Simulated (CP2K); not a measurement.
# Core excitations of 2-aminothiazole

Where do the core excitations of 2-aminothiazole lie (C K edge), and which settings decide that?

Method: linear-response TDDFT with core-valence separation, all-electron GAPW, in CP2K 2026.2.

## Step 1: The structure

Bond lengths: N1–C2 1.344 Å, C2–N3 1.310 Å, N3–C4 1.381 Å, C4–C5 1.377 Å, C2–S6 1.718 Å, C5–S6 1.713 Å, N1–H7 1.012 Å, N1–H8 1.014 Å, C4–H9 1.083 Å, C5–H10 1.080 Å. Angles: N1–C2–N3 123.1°, N1–C2–S6 121.4°, N3–C2–S6 115.5°, C2–N1–H7 117.0°, C2–N1–H8 114.5°, H7–N1–H8 113.7°, C2–N3–C4 109.8°, N3–C4–C5 115.5°, N3–C4–H9 119.2°, C5–C4–H9 125.2°, C4–C5–S6 109.4°, C4–C5–H10 128.7°, S6–C5–H10 121.8°, C2–S6–C5 89.7°.

## Step 2: Geometry

The start structure is a rough guess, built from the bonding pattern.

run.inp reads:

```
&GLOBAL
  PROJECT mol
  RUN_TYPE GEO_OPT
  PRINT_LEVEL LOW
  PREFERRED_DIAG_LIBRARY SCALAPACK
&END GLOBAL
&MOTION
  &GEO_OPT
    OPTIMIZER BFGS
    MAX_ITER 60
    MAX_FORCE 6.0E-4
    MAX_DR 6.0E-3
    RMS_DR 3.0E-3
  &END GEO_OPT
&END MOTION
&FORCE_EVAL
  &DFT
    BASIS_SET_FILE_NAME BASIS_MOLOPT_UZH
    POTENTIAL_FILE_NAME POTENTIAL_UZH
    CHARGE 0
    &MGRID
      CUTOFF 320
      REL_CUTOFF 40
    &END MGRID
    &SCF
      EPS_SCF 1.0E-6
      MAX_SCF 60
    &END SCF
    &XC
      &XC_FUNCTIONAL PBE
      &END XC_FUNCTIONAL
    &END XC
  &END DFT
  &SUBSYS
    &CELL
      ABC 13 13 13
      PERIODIC XYZ
    &END CELL
    &TOPOLOGY
      &CENTER_COORDINATES
      &END CENTER_COORDINATES
    &END TOPOLOGY
    &COORD
      N     2.035300    0.026600   -0.363900
      C     0.705400   -0.015000   -0.177800
      N    -0.020000    1.054000    0.039000
      C    -1.345200    0.697800    0.194400
      C    -1.612100   -0.650500    0.106200
      S    -0.154300   -1.502900   -0.183000
      H     2.558700   -0.807400   -0.129300
      H     2.476300    0.885200   -0.053300
      H    -2.082800    1.470500    0.373100
      H    -2.561200   -1.158300    0.194700
    &END COORD
    &KIND N
      BASIS_SET TZV2P-MOLOPT-PBE-GTH-q5
      POTENTIAL GTH-PBE-q5
    &END KIND
    &KIND C
      BASIS_SET TZV2P-MOLOPT-PBE-GTH-q4
      POTENTIAL GTH-PBE-q4
    &END KIND
    &KIND S
      BASIS_SET TZV2P-MOLOPT-PBE-GTH-q6
      POTENTIAL GTH-PBE-q6
    &END KIND
    &KIND H
      BASIS_SET TZV2P-MOLOPT-PBE-GTH-q1
      POTENTIAL GTH-PBE-q1
    &END KIND
  &END SUBSYS
&END FORCE_EVAL
```

Launch:

```
$ OMP_NUM_THREADS=2 cp2k.psmp -i run.inp -o run.out
```

Numbers of over 12 decimals in the logs are rounded to 6 here.

The program printed:

```text
 [... set-up and first SCF ...]
    15 DIIS/Diag.  0.13E-05    1.4     0.00000093       -49.5294110365 -2.59E-12
  *** SCF run converged in    15 steps ***
  Electronic density on regular grids:        -32.0000000000        0.0000000000
  Core density on regular grids:               31.9999999976       -0.0000000024
  Total charge density on r-space grids:       -0.0000000023
  Total charge density g-space grids:          -0.0000000023
  Overlap energy of the core charge distribution:               1.62736e-06
[...]
Total charge density on r-space grids:       -0.0000000020
  Total charge density g-space grids:          -0.0000000020
  Overlap energy of the core charge distribution:               1.51962e-06
  Self energy of the core charge distribution:               -119.488321
  Core Hamiltonian energy:                                     34.503384
  Hartree energy:                                              49.403664
  Exchange-correlation energy:                                -13.950828
  Total energy:                                               -49.532099
 ENERGY| Total FORCE_EVAL ( QS ) energy [hartree]            -49.532099
```

Elapsed: 6.8 min, on 2 threads of Arm Neoverse V1, shared host; peak memory 1.2 GiB.

The optimisation converged. Bond lengths (Å): N1–C2 1.383, C2–N3 1.312, C2–S6 1.754, N3–C4 1.379, C4–C5 1.368, C5–S6 1.733, N–H 1.015 to 1.017, C–H 1.085 to 1.088.

## Step 3: C K edge, PBEh(45%), aug-cc-pVDZ

One atom of each bonding pattern is excited: C2 (bonded to 2 N and S), C4 (bonded to C, N and H) and C5 (bonded to C, S and H).

run.inp reads:

```
&GLOBAL
  PROJECT mol
  RUN_TYPE ENERGY
  PRINT_LEVEL LOW
  PREFERRED_DIAG_LIBRARY SCALAPACK
&END GLOBAL
&FORCE_EVAL
  &DFT
    BASIS_SET_FILE_NAME EMSL_BASIS_SETS
    POTENTIAL_FILE_NAME POTENTIAL
    AUTO_BASIS RI_XAS MEDIUM
    CHARGE 0
    &MGRID
      CUTOFF 300
      REL_CUTOFF 50
      NGRIDS 5
    &END MGRID
    &QS
      METHOD GAPW
    &END QS
    &POISSON
      PERIODIC NONE
      PSOLVER WAVELET
    &END POISSON
    &SCF
      SCF_GUESS ATOMIC
      EPS_SCF 1.0E-07
      MAX_SCF 60
    &END SCF
    &XC
      &XC_FUNCTIONAL
        &HYB_GGA_XC_PBEH
          _BETA 0.45
        &END HYB_GGA_XC_PBEH
      &END XC_FUNCTIONAL
      &HF
        FRACTION 0.45
        &MEMORY
          MAX_MEMORY 4800
        &END MEMORY
      &END HF
    &END XC
    &XAS_TDP
      &DONOR_STATES
        DEFINE_EXCITED BY_INDEX
        ATOM_LIST 2 4 5
        STATE_TYPES 1s 1s 1s
        N_SEARCH 10
        LOCALIZE
      &END DONOR_STATES
      TAMM_DANCOFF T
      N_EXCITED 30
      GRID C 150 200
      &KERNEL
        RI_REGION 3
        &XC_FUNCTIONAL
          &HYB_GGA_XC_PBEH
            _BETA 0.45
          &END HYB_GGA_XC_PBEH
        &END XC_FUNCTIONAL
        &EXACT_EXCHANGE
          FRACTION 0.45
        &END EXACT_EXCHANGE
      &END KERNEL
    &END XAS_TDP
    &LOCALIZE
    &END LOCALIZE
  &END DFT
  &SUBSYS
    &CELL
      ABC 14 14 14
      PERIODIC NONE
    &END CELL
    &TOPOLOGY
      &CENTER_COORDINATES
      &END CENTER_COORDINATES
    &END TOPOLOGY
    &COORD
      N     2.072904    0.036650   -0.370554
      C     0.711580   -0.022554   -0.133866
      N    -0.027152    1.040542    0.081395
      C    -1.354059    0.682647    0.196702
      C    -1.639215   -0.650679    0.081585
      S    -0.176378   -1.533559   -0.206729
      H     2.619430   -0.776053   -0.104475
      H     2.484319    0.919641   -0.077718
      H    -2.095010    1.458743    0.379032
      H    -2.596418   -1.155380    0.154630
    &END COORD
    &KIND N
      BASIS_SET aug-cc-pVDZ
      POTENTIAL ALL
    &END KIND
    &KIND C
      BASIS_SET aug-cc-pVDZ
      POTENTIAL ALL
    &END KIND
    &KIND S
      BASIS_SET aug-cc-pVDZ
      POTENTIAL ALL
    &END KIND
    &KIND H
      BASIS_SET aug-cc-pVDZ
      POTENTIAL ALL
    &END KIND
  &END SUBSYS
&END FORCE_EVAL
```

The program printed:

```text
[banner, memory and clock lines left out]
 [... set-up lines ...]
 [... banner ...]
 TOTAL NUMBERS AND MAXIMUM NUMBERS
  Total number of            - Atomic kinds:                                   4
                             - Atoms:                                         10
                             - Shell sets:                                    68
                             - Shells:                                        76
                             - Primitive Cartesian functions:                137
                             - Cartesian basis functions:                    190
                             - Spherical basis functions:                    178
  Maximum angular momentum of the orbital basis functions:                     2
 SCF PARAMETERS         Density guess:                                    ATOMIC
                        max_scf:                                              60
                        max_scf_history:                                       0
                        max_diis:                                              4
                        eps_scf:                                        1.00E-07
                        eps_scf_history:                                0.00E+00
                        eps_diis:                                       1.00E-01
                        eps_eigval:                                     1.00E-05
                        level_shift [a.u.]:                             0.000000
                        Mixing method:                           DIRECT_P_MIXING
                        No outer SCF
 Extrapolation method: initial_guess
 Number of electrons:                                                         52
 Number of occupied orbitals:                                                 26
 Number of molecular orbitals:                                                26
 Number of orbital functions:                                                178
 Number of independent orbital functions:                                    178
 SCF WAVEFUNCTION OPTIMIZATION
  Step     Update method      Time    Convergence         Total energy    Change
     1 P_Mix/Diag. 0.40E+00   17.3     0.47243074      -625.9254179087 -6.26E+02
     2 P_Mix/Diag. 0.40E+00    3.5     0.31249264      -624.9860516685  9.39E-01
     3 P_Mix/Diag. 0.40E+00    3.5     0.19682361      -624.5517552786  4.34E-01
     4 P_Mix/Diag. 0.40E+00    3.4     0.12106513      -624.3397864797  2.12E-01
     5 P_Mix/Diag. 0.40E+00    3.4     0.08142427      -624.2306445301  1.09E-01
     6 DIIS/Diag.  0.38E-02    3.4     0.06497478      -624.1718625801  5.88E-02
     7 DIIS/Diag.  0.10E-02    3.4     0.00155832      -624.0937305148  7.81E-02
     8 DIIS/Diag.  0.55E-03    3.4     0.00181363      -624.0937353974 -4.88E-06
     9 DIIS/Diag.  0.56E-03    3.4     0.00041952      -624.0937373249 -1.93E-06
    10 DIIS/Diag.  0.22E-03    3.4     0.00029015      -624.0937376276 -3.03E-07
    11 DIIS/Diag.  0.75E-04    3.5     0.00004091      -624.0937376989 -7.14E-08
    12 DIIS/Diag.  0.28E-04    3.4     0.00001136      -624.0937377031 -4.18E-09
    13 DIIS/Diag.  0.57E-05    3.4     0.00000413      -624.0937377038 -7.04E-10
    14 DIIS/Diag.  0.15E-05    3.4     0.00000237      -624.0937377039 -6.23E-11
    15 DIIS/Diag.  0.10E-05    3.4     0.00000062      -624.0937377039 -8.19E-12
    16 DIIS/Diag.  0.93E-06    3.4     0.00000041      -624.0937377039 -6.82E-13
    17 DIIS/Diag.  0.40E-06    3.5     0.00000028      -624.0937377039 -1.71E-12
    18 DIIS/Diag.  0.21E-06    3.5     0.00000007      -624.0937377039  5.68E-13
  *** SCF run converged in    18 steps ***
  Electronic density on regular grids:        -35.7363064151       16.2636935849
  Core density on regular grids:               52.0000000000       -0.0000000000
  Hard and soft densities (Lebedev):         -200.8627979260     -184.5991043006
  Total Rho_soft + Rho1_hard - Rho1_soft      -52.0000000405
  Total charge density (r-space):              -0.0000000405
  Total Rho_soft + Rho0_soft (g-space):         0.0000000792
  Overlap energy of the core charge distribution:               5.60239e-06
  Self energy of the core charge distribution:               -360.522781
  Core Hamiltonian energy:                                   -263.243095
  Hartree energy:                                             116.473410
  Exchange-correlation energy:                                -10.155702
  Hartree-Fock Exchange energy:                               -24.837821
  GAPW| Exc from hard and soft atomic rho1:                   -21.929741
  GAPW| local Eh = 1 center integrals:                        -59.878014
  Total energy:                                              -624.093738
  !===========================================================================!
  !                              XAS TDP                                      !
  !    Starting TDDFPT driven X-rays absorption spectroscopy calculations     !
  !===========================================================================!
  # Create and initialize the XAS_TDP environment
 LOCALIZE| The spread relative to a set of orbitals is computed
 LOCALIZE| Orbitals to be localized: Those with index between          1 and       10
 LOCALIZE| Spread defined by the Berry phase operator
 LOCALIZE| Optimal unitary transformation generated by Jacobi algorithm
  XAS_TDP| Reference calculation: Restricted Closed-Shell Kohn-Sham
  XAS_TDP| Tamm-Dancoff Approximation (TDA): On
  XAS_TDP| Transition Dipole Representation: VELOCITY
  XAS_TDP| EPS_PGF_XAS: 1.0E-05 (= EPS_PGF_ORB)
  XAS_TDP| EPS_FILTER: 1.0E-10
  XAS_TDP| Radial Grid(s) Info: Kind,  na,  nr
                                   C, 150, 200
  XAS_TDP| RI Region's Radius:  3.00 Ang
  XAS_TDP| XC Kernel Functional(s) used for the kernel:
 [... set-up lines ...]
  XAS_TDP| Exact Exchange Kernel: Yes
  EXACT_EXCHANGE| Scale: 0.450
  EXACT_EXCHANGE| Potential : Coulomb
  EXACT_EXCHANGE| EPS_SCREENING: 1.0E-08
  XAS_TDP| Overlap matrix occupation:  1.00
  # Localizing core orbitals for better identification
    Spread Functional     sum_in -w_i ln(|z_in|^2)    sum_in w_i(1-|z_in|^2)
                          sum_in w_i(1-|z_in|^2)/n
    Initial Spread (Berry) :                 1.5083896224        1.5051195173
                                             0.1505119517
    Localization by iterative Jacobi rotation
    Localization  for spin   1 converged in   4117 iterations
    Spread Functional     sum_in -w_i ln(|z_in|^2)    sum_in w_i(1-|z_in|^2)
                          sum_in w_i(1-|z_in|^2)/n
    Total Spread (Berry) :                   1.2439691580        1.2421089775
                                             0.1242108978
  # Diagonalize localized MOs wrt the KS matrix in the subspace of each excited
    atom for better donor state identification.
  # Assign the relevant subset of the   10  lowest energy MOs to excited atoms
                    Associated    Associated        Distance to   MO spread (Ang^2)
  Spin  MO index    atom index     atom kind    MO center (Ang)   -w_i ln(|z_ij|^2)
     1         4             2             C          3.742E-05           2.755E-02
     1         5             4             C          6.108E-05           2.757E-02
     1         6             5             C          4.071E-05           2.756E-02
  # Integrating the xc kernel on the atomic grids ...
      Excited atom, natoms in RI_REGION:
                 2                    8
                 4                    7
                 5                    7
  # Computing the RI 3-center Coulomb integrals ...
  # Computing the RI 3-center Exchange integrals for batch    1(/   2) of 2 atoms of kind: C
  # Start of calculations for donor state of type 1s for atom   4 of kind C
    The following localized MO(s) have been associated with the donor state(s)
    based on the overlap with the components of a minimal STO basis:
                                             Spin   MO index     overlap(sum)
                                                1          5          0.99019
    The next best overlap for spin 1 is 0.00000 for MO with index    1
    Mulliken population analysis retricted to the associated MO(s) yields:
                                                  Spin  MO index     charge
                                                     1         5      0.990
    Calculations done:
    First singlet XAS excitation energy (eV):                282.217275
  # Start of calculations for donor state of type 1s for atom   5 of kind C
    The following localized MO(s) have been associated with the donor state(s)
    based on the overlap with the components of a minimal STO basis:
                                             Spin   MO index     overlap(sum)
                                                1          6          0.98673
    The next best overlap for spin 1 is 0.00000 for MO with index    1
    Mulliken population analysis retricted to the associated MO(s) yields:
                                                  Spin  MO index     charge
                                                     1         6      0.986
    Calculations done:
    First singlet XAS excitation energy (eV):                282.106871
  # Computing the RI 3-center Exchange integrals for batch    2(/   2) of 1 atoms of kind: C
  # Start of calculations for donor state of type 1s for atom   2 of kind C
    The following localized MO(s) have been associated with the donor state(s)
    based on the overlap with the components of a minimal STO basis:
                                             Spin   MO index     overlap(sum)
                                                1          4          0.99822
    The next best overlap for spin 1 is 0.00000 for MO with index    1
    Mulliken population analysis retricted to the associated MO(s) yields:
                                                  Spin  MO index     charge
                                                     1         4      0.999
    Calculations done:
    First singlet XAS excitation energy (eV):                283.385505
  !===========================================================================!
  !     End of TDDFPT driven X-rays absorption spectroscopy calculations      !
  !===========================================================================!
 ENERGY| Total FORCE_EVAL ( QS ) energy [hartree]           -624.093738
```

Wall time 92 s (2 threads); peak memory 2.1 GiB; 2.6 min of CPU time.

178 basis functions. The leading line of an atom is its first one with 35 % of the strongest within 2.5 eV of its lowest line over the strength cut. The first lines with a strength over 0.0015, states within 0.01 eV together:

| atom | energy (eV) | states | strength, one atom |
| --- | --- | --- | --- |
| C2 (bonded to 2 N and S) | 283.39 | 1 | 0.0653 |
|  | 285.68 | 1 | 0.0377 |
|  | 286.91 | 1 | 0.0016 |
|  | 287.87 | 1 | 0.0016 |
|  | 288.43 | 1 | 0.0039 |
|  | 288.76 | 1 | 0.0015 |
|  | 289.31 | 1 | 0.0078 |
| C4 (bonded to C, N and H) | 282.22 | 1 | 0.0530 |
|  | 284.94 | 1 | 0.0073 |
|  | 285.04 | 1 | 0.0091 |
|  | 285.18 | 1 | 0.0066 |
|  | 286.19 | 1 | 0.0016 |
|  | 286.65 | 1 | 0.0025 |
|  | 286.68 | 1 | 0.0018 |
| C5 (bonded to C, S and H) | 282.11 | 1 | 0.0459 |
|  | 283.67 | 1 | 0.0331 |
|  | 284.78 | 1 | 0.0119 |
|  | 285.86 | 1 | 0.0053 |
|  | 286.38 | 1 | 0.0027 |
|  | 286.50 | 1 | 0.0030 |
|  | 287.22 | 1 | 0.0050 |

On this uncorrected scale the thresholds (GW2X ionisation energy less its shift, from the run below) lie at C2 288.9, C4 286.8 and C5 286.6 eV; lines above them are discretised continuum.

Broadened with Gaussians of full width 0.5 eV, alike atoms added (oscillator strength per eV; rows of zeros left out):

```csv
E (eV),sum,C2,C4,C5
281.50,0.002,0.000,0.000,0.001
281.75,0.030,0.000,0.009,0.021
282.00,0.135,0.000,0.059,0.076
282.25,0.167,0.000,0.098,0.068
282.50,0.057,0.000,0.041,0.016
282.75,0.007,0.001,0.004,0.001
283.00,0.024,0.024,0.000,0.000
283.25,0.108,0.100,0.000,0.009
283.50,0.150,0.106,0.000,0.044
283.75,0.087,0.028,0.000,0.058
284.00,0.021,0.002,0.000,0.019
284.25,0.003,0.000,0.000,0.003
284.50,0.012,0.000,0.002,0.009
284.75,0.039,0.000,0.017,0.022
285.00,0.052,0.000,0.038,0.013
285.25,0.040,0.009,0.027,0.004
285.50,0.062,0.049,0.007,0.005
285.75,0.080,0.067,0.003,0.011
286.00,0.037,0.023,0.003,0.011
286.25,0.018,0.002,0.005,0.012
286.50,0.023,0.001,0.010,0.012
286.75,0.022,0.002,0.013,0.006
287.00,0.015,0.003,0.005,0.007
287.25,0.017,0.001,0.001,0.014
287.50,0.023,0.002,0.005,0.016
287.75,0.034,0.004,0.016,0.014
288.00,0.031,0.005,0.020,0.007
288.25,0.022,0.007,0.010,0.005
288.50,0.019,0.010,0.003,0.007
288.75,0.019,0.007,0.004,0.008
289.00,0.029,0.008,0.014,0.007
289.25,0.039,0.015,0.018,0.006
289.50,0.030,0.013,0.011,0.006
289.75,0.027,0.013,0.009,0.004
290.00,0.028,0.015,0.010,0.002
290.25,0.019,0.011,0.006,0.003
290.50,0.016,0.007,0.004,0.005
290.75,0.023,0.009,0.008,0.006
291.00,0.034,0.012,0.017,0.005
```

(Part 1 of 2 ends here.)

[Banner, clock and machine lines of the logs are left out without a mark of their own.]

[Logs are printed without paths, hosts, clocks, repeated set-up lines and the standing remarks that a program may print on its own settings, such as how far it seeks lower states.]

[Hosts, paths, dates, database ids (printed as entryN), source tags and the programs' standing remarks are cut or masked in the printed files.]
